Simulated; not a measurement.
# ZnIF (1T monolayer (Janus)): band edges against the vacuum level

Wanted: ionisation potential and electron affinity of ZnIF (1T monolayer (Janus)) from density functionals and G0W0.

Main program and level: unnamed code; density functionals and G0W0, plane waves, PAW, Coulomb interaction cut off across the vacuum.

## 1. The structure

The cell holds 3 atoms: 1 Zn, 1 F and 1 I. Its edges and angles: a = 3.754 Å, b = 3.754 Å, c = 28.200 Å, α = 90.0°, β = 90.0°, γ = 120.0°. Vacuum lies along c.

The structure was relaxed with PBE. The runs that relaxed it are not among those shown. Spin-orbit coupling is left out unless a step names it. The default PAW set here is soft_2. Its files were made with PBE. The Coulomb interaction is cut off across the vacuum.

## 2. PBE, 6×6×1 mesh

The cheap functional maps the bands first; the places of the edges decide which points the dearer methods must see.

This step: DFT, PBE, plane waves, PAW.

Contents of input.yaml:

```yaml
crystal:
  lattice:
    - [3.7535973276, 0.0, 0.0]
    - [-1.8767986638, 3.2507106413, 0.0]
    - [0.0, 0.0, 28.2]
  atoms:
    - { symbol: Zn, position: [0.0, 0.0, 0.5154609544] }
    - { symbol: F, position: [0.3333333333, 0.6666666667, 0.5444144043] }
    - { symbol: I, position: [0.6666666667, 0.3333333333, 0.4555855957] }
  periodic: [true, true, false]
kpoints:
  mp_grid: { grid: [6, 6, 1] }
  band_path:
    path:
      - [0, 0, 0]
      - [0.5, 0, 0]
      - [0.3333333333333, 0.3333333333333, 0]
      - [0, 0, 0]
    npoints: 10
hamiltonian:
  xc: pbe
scf:
  occupations: { method: fermi_dirac, width: 0.02 }
  n_extra_bands: 5
output:
  eigenvalues: true
  forces: true
  stress: true
  write_density: true
  write_potential: true
  elf: true
  volumetric_format: npy
```

The run is started by

```console
$ dft run input.yaml --threads 4 --pin off --max-ram 13824MiB --backend cpu --events-out ev --progress --plain --runs-dir out
```

Numbers of over 12 decimals in the logs are rounded to 6 here.

The log of the run:

```text
scf.n_extra_bands = 5 over 18 filled bands (N_el = 36.0): the run solves 23 bands
Engine: dft, aarch64-unknown-linux-gnu
Pseudopotentials: kind: paw
Pseudopotential: Zn, paw, valence charge 12, recommended cutoff 420 eV (normal), Zn.paw
Pseudopotential: F, paw, valence charge 7, recommended cutoff 420 eV (normal), F.paw
Pseudopotential: I, paw, valence charge 17, recommended cutoff 420 eV (normal), I.paw
Functional definition: PBE
  parameter kappa = 0.804
  parameter beta = 0.066725
  exchange = pbe_x(kappa = kappa, mu = beta*pi^2/3)
  correlation = pbe_c(beta = beta)
Crystal: 3 atoms, lattice volume = 344.092 Å³
Basis set: ecut = 420 eV, 6779 PW (Γ), exchange–correlation on 54×54×384 points (8 copies of the dense FFT grid, shifted against one another)
Bands: 23, of which v1, the nominal top of the filled ones, is band 18 counted from 1 (17 counted from 0)
Symmetry: 6 space group operations
Space group: P3m1 (ITA 156), of the structure as read, at distance tolerance 7.0e-5 Å
k-points: 7 of 36 (time reversal used)
Non-local potential: Zn, projectors of the file, l = 0: 2, l = 1: 2, l = 2: 3, l = 3: 1
Non-local potential: F, projectors of the file, l = 0: 2, l = 1: 2, l = 2: 1
Non-local potential: I, projectors of the file, l = 0: 2, l = 1: 2, l = 2: 2, l = 3: 2
PAW form: soft (Blöchl's): semilocal exchange-correlation on the pseudo side does not see the compensation charge
PAW one-centre angular grid: Zn, 590 points (default); XC on 64 Gauss nodes
PAW one-centre angular grid: F, 110 points (default); XC on 64 Gauss nodes
PAW one-centre angular grid: I, 590 points (default); XC on 64 Gauss nodes
Initial density: superposition of atomic densities (neutral atoms: chi_scale 0, normalization atom), corrected by the library's trained network
Initial wavefunctions: pseudopotential atomic-orbital guess
Functional: x = pbe(κ = 0.804, μ = 0.219515), c = pbe(β = 0.066725)
SCF iter   1: F=—  HF=-11640.791332 eV  |F-HF|=—  |Δ(HF+E_count)|=         —  Δρ=1.46e-3  dr2=1.39e-2  ethr=1.77e-3  ⟨swp⟩=18.1  Hψ=1380  notcnv=0
preconditioner: auto → none  [insulator: Δε(μ)=1.390 eV  Ē_g=10.865 eV  σ=0.020 eV  W_gap=1.00  n_scr=16 (ndim 8)  ℏωp=9.8 eV  f_vac=0.791  D(μ)=0.00/eV (n_scr^D=0)  ε∞_Penn≈1.8]
SCF iter   2: F=—  HF=-11640.792256 eV  |F-HF|=—  |Δ(HF+E_count)|=   9.24e-4  Δρ=1.16e-3  dr2=9.12e-3  ethr=3.86e-5  ⟨swp⟩=4.4  Hψ=453  notcnv=0  defer=7
SCF iter   3: F=—  HF=-11640.791690 eV  |F-HF|=—  |Δ(HF+E_count)|=   5.66e-4  Δρ=7.00e-4  dr2=5.22e-3  ethr=2.53e-5  ⟨swp⟩=5.1  Hψ=430  notcnv=0  defer=7
SCF iter   4: F=—  HF=-11640.791185 eV  |F-HF|=—  |Δ(HF+E_count)|=   5.06e-4  Δρ=4.00e-4  dr2=6.06e-4  ethr=1.45e-5  ⟨swp⟩=4.1  Hψ=218  notcnv=0  defer=8
SCF iter   5: F=—  HF=-11640.791305 eV  |F-HF|=—  |Δ(HF+E_count)|=   1.21e-4  Δρ=9.92e-5  dr2=4.73e-5  ethr=1.68e-6  ⟨swp⟩=3.0  Hψ=306  notcnv=0  defer=7
SCF iter   6: F=—  HF=-11640.791433 eV  |F-HF|=—  |Δ(HF+E_count)|=   1.28e-4  Δρ=4.26e-5  dr2=5.84e-6  ethr=1.31e-7  ⟨swp⟩=3.6  Hψ=386  notcnv=0  defer=7
SCF iter   7: F=—  HF=-11640.791462 eV  |F-HF|=—  |Δ(HF+E_count)|=   2.90e-5  Δρ=1.38e-5  dr2=1.20e-6  ethr=1.62e-8  ⟨swp⟩=3.7  Hψ=363  notcnv=0  defer=7
SCF iter   8: F=—  HF=-11640.791464 eV  |F-HF|=—  |Δ(HF+E_count)|=   1.88e-6  Δρ=5.91e-6  dr2=3.12e-7  ethr=3.32e-9  ⟨swp⟩=2.7  Hψ=321  notcnv=0  defer=7
SCF iter   9: F=-11640.791464 eV  HF=-11640.791464 eV  |F-HF|=1.98e-8  |Δ(HF+E_count)|=   1.22e-7  Δρ=2.15e-6  dr2=1.24e-8  ethr=2.78e-10  ⟨swp⟩=26.1  Hψ=1727  notcnv=0
SCF 1 converged in 9 iterations: F = -11640.791464 eV  dr2 = 1.24e-8
[...]
NSCF: frozen V_eff on 31 k-points
WARN: The output density's exchange-correlation potential varies sharply where the density is thin. Do not read a vacuum level from v_tot or v_xc, or from such a field of the output density. On a cell that repeats whose density bears no net charge and no dipole along the vacuum's axis use v_es (v_loc + v_h of the components); under efield.dipole_correction with no amplitude use v_es + v_field, which holds any externa [...]
SCF converged after 9 iterations
Free energy (F): -11640.791464 eV
Harris-Foulkes:  -11640.791464 eV  (|F-HF|=1.98e-8)
Internal energy: -11640.791464 eV  (E = F + TS)
E sigma→0 (E₀):  -11640.791464 eV
Fermi energy:    -4.750674 eV
--- Per-component energies (eV) ---
  E_band       = -816.361104
  E_kinetic    = 524.253885
  E_local      = -59295.621179  (includes V_loc(G=0)·N_el)
  E_nonlocal   = 602.335504
  E_hartree    = 29260.756954
  E_xc         = -342.745820
  E_vxc        = -279.826683  (∫ρ·V_xc dr)
  E_paw        = -6850.011423  (= ΣΔE_a)
  E_vpaw       = -889.011314  (= ΣTr[D̂ρ^β])
  E_aug_tail   = 0.001733  (compensation charges beyond the density's cutoff)
  E_ewald      = 24460.238883
  E_smearing   = -0.000000  (= −TS)
  E_closure    = 0.000000  (closes the sum)
  Σ components = -11640.791464   (vs F -11640.791464, Δ=0.00e0)
--- Forces (eV/Å), atoms counted from 1 ---
  atom   1  Zn     0.00000000    -0.00000000    -0.00338094
  atom   2  F      0.00000000     0.00000000    -0.00118200
  atom   3  I     -0.00000000    -0.00000000     0.00458394
  max |Σ_I F_I| component: 2.10e-5 eV/Å
--- 2D stress c σ (N/m, compression-positive) ---
        0.049272       0.000000       0.000000
        0.000000       0.049272       0.000000
        0.000000       0.000000       0.000000
  P = ½ c Tr σ = 0.0493 N/m
--- Band table (eV; the first three rows and the last of 7) ---
  k-point 0: bands = [... 14 lower, -9.0311, -8.2419, -5.4643, -5.4643, -4.0509, -0.8306 (-0.8318°), -0.3044 (-0.3265°), 0.2656, ... 1 higher]
  k-point 1: bands = [... 14 lower, -9.1424, -8.0590, -6.8889, -5.7595, -3.5329, -0.4591 (-0.4602°), -0.2008 (-0.2026°), 0.6035, ... 1 higher]
  k-point 2: bands = [... 14 lower, -9.3867, -8.4667, -7.5610, -6.2290, -3.1610, -0.8735, 0.3623 (0.3622°), 1.2496, ... 1 higher]
  k-point 6: bands = [... 14 lower, -9.4692, -8.9775, -7.9892, -6.9619, -2.8354, 0.0993, 1.1781, 1.5633, ... 1 higher]
  ° read free of the cell's end (the report's vacuum.weakly_bound_levels)
```

It took 5.9 s on 4 threads of Arm Neoverse V1, shared host; peak memory 0.62 GiB.

Numbers from this step:

* filled bands: 18
* gap: 1.413 eV
* valence top at: Γ
* conduction bottom at: Γ
* least direct gap: 1.413 eV
* cell height: 28.20 Å
* thickness between outer atoms: 2.505 Å
* ionisation potential (top face): 5.739 eV
* electron affinity (top face): 4.325 eV

The gap is direct, at Γ.

The planar mean of the electrostatic potential energy by height above the sheet's middle:

height above the sheet's middle (Å), planar mean of the electrostatic potential energy (eV) and a bar from the least value:
```
       -8       -0.3 #############################
       -7       -0.3 #############################
       -6       -0.3 #############################
       -5       -0.3 #############################
       -4       -0.3 ############################
       -3       -0.6 ############################
       -2       -6.3 ############
       -1       -8.1 #######
        0       -9.2 ####
        1      -10.8 
        2       -0.8 ###########################
        3        0.2 ##############################
        4        0.3 ##############################
        5        0.3 ##############################
        6        0.3 ##############################
        7        0.3 ##############################
        8        0.3 ##############################
```

## 3. r2SCAN, 9×9×1 mesh

The meta-GGA depends on the orbitals through the kinetic-energy density, which usually opens the gap somewhat.

This step: DFT, r2SCAN, plane waves, PAW.

Contents of input.yaml:

```yaml
crystal:
  lattice:
    - [3.7535973276, 0.0, 0.0]
    - [-1.8767986638, 3.2507106413, 0.0]
    - [0.0, 0.0, 28.2]
  atoms:
    - { symbol: Zn, position: [0.0, 0.0, 0.5154609544] }
    - { symbol: F, position: [0.3333333333, 0.6666666667, 0.5444144043] }
    - { symbol: I, position: [0.6666666667, 0.3333333333, 0.4555855957] }
  periodic: [true, true, false]
kpoints:
  mp_grid: { grid: [9, 9, 1] }
  band_path:
    path: [[0.0, 0.0, 0.0], [0.5, 0.0, 0.0], [0.3333333333, 0.3333333333, 0.0]]
    npoints: 1
hamiltonian:
  xc: r2scan
scf:
  occupations: { method: fixed }
  n_extra_bands: 5
output:
  eigenvalues: true
  forces: true
  stress: true
```

The log of the run:

```text
[...]
Crystal: 3 atoms, lattice volume = 344.092 Å³
Basis set: ecut = 500 eV, 8671 PW (Γ), exchange–correlation on 120×120×864 points (64 copies of the dense FFT grid, shifted against one another)
Bands: 23, of which v1, the nominal top of the filled ones, is band 18 counted from 1 (17 counted from 0)
Symmetry: 6 space group operations
[...]
k-points: 12 of 81 (time reversal used)
[...]
SCF iter   1: F=—  HF=-11664.143558 eV  |F-HF|=—  |Δ(HF+E_count)|=         —  Δρ=5.84e-3  dr2=7.88e-2  dr2_τ=2.59e-2  ethr=1.77e-3  ⟨swp⟩=9.0  Hψ=1487  notcnv=0  defer=34
[...]
SCF iter   8: F=-11664.148247 eV  HF=-11664.148247 eV  |F-HF|=1.85e-8  |Δ(HF+E_count)|=   3.77e-7  Δρ=3.43e-6  dr2=1.77e-8  dr2_τ=2.37e-9  ethr=2.78e-10  ⟨swp⟩=26.8  Hψ=2669  notcnv=0
SCF 1 converged in 8 iterations: F = -11664.148247 eV  dr2 = 1.77e-8
[...]
NSCF: frozen V_eff on 3 k-points
SCF converged after 8 iterations
Free energy (F): -11664.148247 eV
[...]
Internal energy: -11664.148247 eV  (E = F + TS)
E sigma→0 (E₀):  -11664.148247 eV
Fermi energy:    -5.691040 eV
[...]
--- Forces (eV/Å), atoms counted from 1 ---
  atom   1  Zn     0.00000000    -0.00000000    -0.04352821
  atom   2  F     -0.00000000     0.00000000    -0.16101155
  atom   3  I      0.00000000    -0.00000000     0.20461806
  max |Σ_I F_I| component: 7.83e-5 eV/Å
--- 2D stress c σ (N/m, compression-positive) ---
       -0.950583       0.000000       0.000000
        0.000000      -0.950583       0.000000
        0.000000       0.000000       0.000000
  P = ½ c Tr σ = -0.9506 N/m
--- Band table (eV; the first three rows and the last of 12) ---
  k-point 0: bands = [... 14 lower, -9.5042, -8.6433, -5.6910, -5.6910, -3.8221, -0.3543 (-0.3644°), 0.0641, 0.4594, ... 1 higher]
  k-point 1: bands = [... 14 lower, -9.5541, -8.5463, -6.4454, -5.8391, -3.5629, -0.1417 (-0.1573°), 0.2204, 0.6759, ... 1 higher]
  k-point 2: bands = [... 14 lower, -9.6868, -8.3279, -7.7636, -6.1679, -3.0801, -0.3190 (-0.3191°), 0.3736 (0.3599°), 1.0477, ... 1 higher]
  k-point 11: bands = [... 14 lower, -9.9089, -9.3313, -8.3342, -7.2657, -2.6168, 0.4333, 1.5151, 1.8844, ... 1 higher]
  ° read free of the cell's end (the report's vacuum.weakly_bound_levels)
```

The job ended after 9.8 s (4 threads; peak memory 1.3 GiB).

This step gave:

```yaml
gap: 1.869 eV
valence_top_at: Γ
conduction_bottom_at: Γ
least_direct_gap: 1.869 eV
cell_height: 28.20 Å
thickness_between_outer_atoms: 2.505 Å
ionisation_potential_top_face: 5.892 eV
electron_affinity_top_face: 4.023 eV
```

The gap stands +0.46 eV against PBE.

## 4. HSE06, 6×6×1 mesh

HSE06 mixes in a quarter of exact exchange at short range. Exchange couples all pairs of k points, which makes a full band path dear, so levels are read on the mesh and at chosen points.

This step: DFT, HSE06, plane waves, PAW.

input.yaml, as its differences from that of step 3:

```diff
@@ -11,3 +11,3 @@
 kpoints:
-  mp_grid: { grid: [9, 9, 1] }
+  mp_grid: { grid: [6, 6, 1] }
   band_path:
@@ -16,3 +16,3 @@
 hamiltonian:
-  xc: r2scan
+  xc: hse06
 scf:
@@ -20,5 +20,4 @@
   n_extra_bands: 5
+  convergence: { dr2_threshold: 1.0e-10 }
 output:
   eigenvalues: true
-  forces: true
-  stress: true
```

The log of the run:

```text
[...]
davidson cushion auto → on  (no smearing: the cushion is to keep the highest requested band from converging to the state above it; pin scf.eigensolver.cushion to override)
Crystal: 3 atoms, lattice volume = 344.092 Å³
Basis set: ecut = 420 eV, 6779 PW (Γ)
Bands: 23, of which v1, the nominal top of the filled ones, is band 18 counted from 1 (17 counted from 0)
Symmetry: 6 space group operations
[...]
k-points: 7 of 36 (time reversal used)
[...]
k-point 0: bands = [... 14 lower, -10.5414, -9.3305, -6.0120, -6.0120, -3.5538, -0.5603, -0.0072, 0.3530, ... 1 higher]
  k-point 1: bands = [... 14 lower, -10.6456, -9.0637, -7.5472, -6.3384, -3.0218, -0.1899, 0.1815, 0.6924, ... 1 higher]
  k-point 2: bands = [... 14 lower, -10.8660, -9.5780, -8.3565, -6.8697, -2.5897, -0.4541, 0.7026, 1.5047, ... 1 higher]
  k-point 6: bands = [... 14 lower, -10.9745, -9.9982, -8.9666, -7.7038, -2.2143, 0.5948, 1.7406, 2.0860, ... 1 higher]
  the weakly bound empty levels are not read free of the cell's end (exact_exchange)
[key lines of the parts left out:]
Free energy (F): -11645.342191 eV
Fermi energy:    -6.012024 eV
```

The job ended after 97 s (4 threads; peak memory 4.9 GiB; 6.1 min of CPU time).

Numbers from this step:

* gap: 2.458 eV
* valence top at: Γ
* conduction bottom at: Γ
* least direct gap: 2.458 eV
* ionisation potential (top face): 6.190 eV
* electron affinity (top face): 3.732 eV

The gap stands +1.04 eV against PBE.

## 5. PBE0, 6×6×1 mesh

PBE0 differs from HSE06 by long-range exchange, so the pair shows what that tail is worth.

This step: DFT, PBE0, plane waves, PAW.

input.yaml, as its differences from that of step 4:

```diff
@@ -16,3 +16,3 @@
 hamiltonian:
-  xc: hse06
+  xc: pbe0
 scf:
@@ -20,3 +20,2 @@
   n_extra_bands: 5
-  convergence: { dr2_threshold: 1.0e-10 }
 output:
```

The log of the run:

```text
[...]
Crystal: 3 atoms, lattice volume = 344.092 Å³
Basis set: ecut = 420 eV, 6779 PW (Γ)
Bands: 23, of which v1, the nominal top of the filled ones, is band 18 counted from 1 (17 counted from 0)
Symmetry: 6 space group operations
[...]
k-points: 7 of 36 (time reversal used)
[...]
SCF iter   1: F=—  HF=-11640.797368 eV  |F-HF|=—  |Δ(HF+E_count)|=         —  Δρ=1.42e-3  dr2=1.90e-2  ethr=1.77e-3  ⟨swp⟩=16.0  Hψ=963  notcnv=0
[...]
k-point 0: bands = [... 14 lower, -10.9508, -9.7357, -6.3677, -6.3677, -3.2082, -0.3381, 0.1582, 0.4920, ... 1 higher]
  k-point 1: bands = [... 14 lower, -11.0561, -9.4644, -7.9284, -6.6983, -2.6674, 0.0315, 0.4417, 0.8239, ... 1 higher]
  k-point 2: bands = [... 14 lower, -11.2785, -9.9861, -8.7457, -7.2361, -2.2339, -0.1102, 0.9964, 1.7026, ... 1 higher]
  k-point 6: bands = [... 14 lower, -11.3953, -10.4086, -9.3711, -8.0803, -1.8521, 0.9507, 2.1091, 2.4489, ... 1 higher]
  the weakly bound empty levels are not read free of the cell's end (exact_exchange)
[key lines of the parts left out:]
Free energy (F): -11644.624922 eV
Fermi energy:    -6.367744 eV
```

Run time: 95 s. Hardware: 4 threads; peak memory 4.9 GiB; 5.9 min of CPU time.

This step gave:

* gap: 3.160 eV
* valence top at: Γ
* conduction bottom at: Γ
* least direct gap: 3.160 eV
* ionisation potential (top face): 6.548 eV
* electron affinity (top face): 3.389 eV

The gap stands +1.75 eV against PBE.

## 6. G0W0@PBE, 93 bands, 6×6×1 mesh

Now the one-shot GW correction: screening in the RPA, then the self-energy of the levels asked for.

This step: G0W0 on PBE, plane waves, PAW.

input.yaml, as its differences from that of step 5:

```diff
@@ -12,11 +12,11 @@
   mp_grid: { grid: [6, 6, 1] }
-  band_path:
-    path: [[0.0, 0.0, 0.0], [0.5, 0.0, 0.0], [0.3333333333, 0.3333333333, 0.0]]
-    npoints: 1
 hamiltonian:
-  xc: pbe0
+  xc: pbe
 scf:
   occupations: { method: fixed }
-  n_extra_bands: 5
-output:
-  eigenvalues: true
+gw:
+  n_empty_bands: 75
+  ecut_chi: 21.0
+  qp_bands: [v2, c2]
+  qp_kpoints: band_edges
+  screening: { model: contour_deformation }
```

The log of the run:

```text
[...]
Crystal: 3 atoms, lattice volume = 344.092 Å³
Basis set: ecut = 420 eV, 6779 PW (Γ)
Bands: 22, of which v1, the nominal top of the filled ones, is band 18 counted from 1 (17 counted from 0)
Symmetry: 6 space group operations
[...]
k-points: 7 of 36 (time reversal used)
[...]
5    20      0.1230    -5.7355    -3.0189    -9.8689  0.7855     1.3048     1.2376  root ?
     6    17     -7.9891   -23.4065     3.5649   -18.2350  0.7152    -9.4787    -9.5957  root ?
     6    18     -6.9617   -21.6652     2.6596   -17.9542  0.7668    -8.0853    -8.0131  root ?
     6    19     -2.8352   -10.8703    -2.8269   -15.4337  0.7789    -1.1261    -1.0987  root
     6    20      0.0995    -6.4102    -3.1204   -10.7370  0.7786     1.3787     1.3060  root ?
[key lines of the parts left out:]
SCF converged after 8 iterations
Free energy (F): -11640.791563 eV
Fermi energy:    -5.464160 eV
```

Elapsed: 20 s, on 4 threads; peak memory 0.93 GiB; 71 s of CPU time.

This step gave:

* bands summed: 93
* plane waves in the screening matrix: 87
* G0W0 gap on the mesh: 3.183 eV
* k of the valence top: 0, 0, 0
* k of the conduction bottom: 0, 0, 0
* starting gap on the mesh: 1.414 eV
* least direct G0W0 gap on the computed points: 3.183 eV

The gap on the mesh goes from 1.41 eV to 3.18 eV, a correction of +1.77 eV. The program marks an edge row as in doubt. Between the two edge states, bare exchange in place of the xc potential would open the gap by 6.60 eV, and correlation takes back 4.83 eV.

(Continued in part 2 of 2.)

[Paths, hosts, dates, memory and timing lines, banners, echoed tables and standing remarks are left out of the program output.]

[Logs are printed without paths, hosts, clocks, repeated set-up lines and the standing remarks that a program may print on its own settings, such as how far it seeks lower states.]

[Runs of the session that timed out or met a known fault of the program may be left out.]

[Cells called generated may have been cut or substituted from an entry of the Crystallography Open Database or the Materials Project.]

[Hosts, paths, dates, database ids (printed as entryN), source tags and the programs' standing remarks are cut or masked in the printed files.]
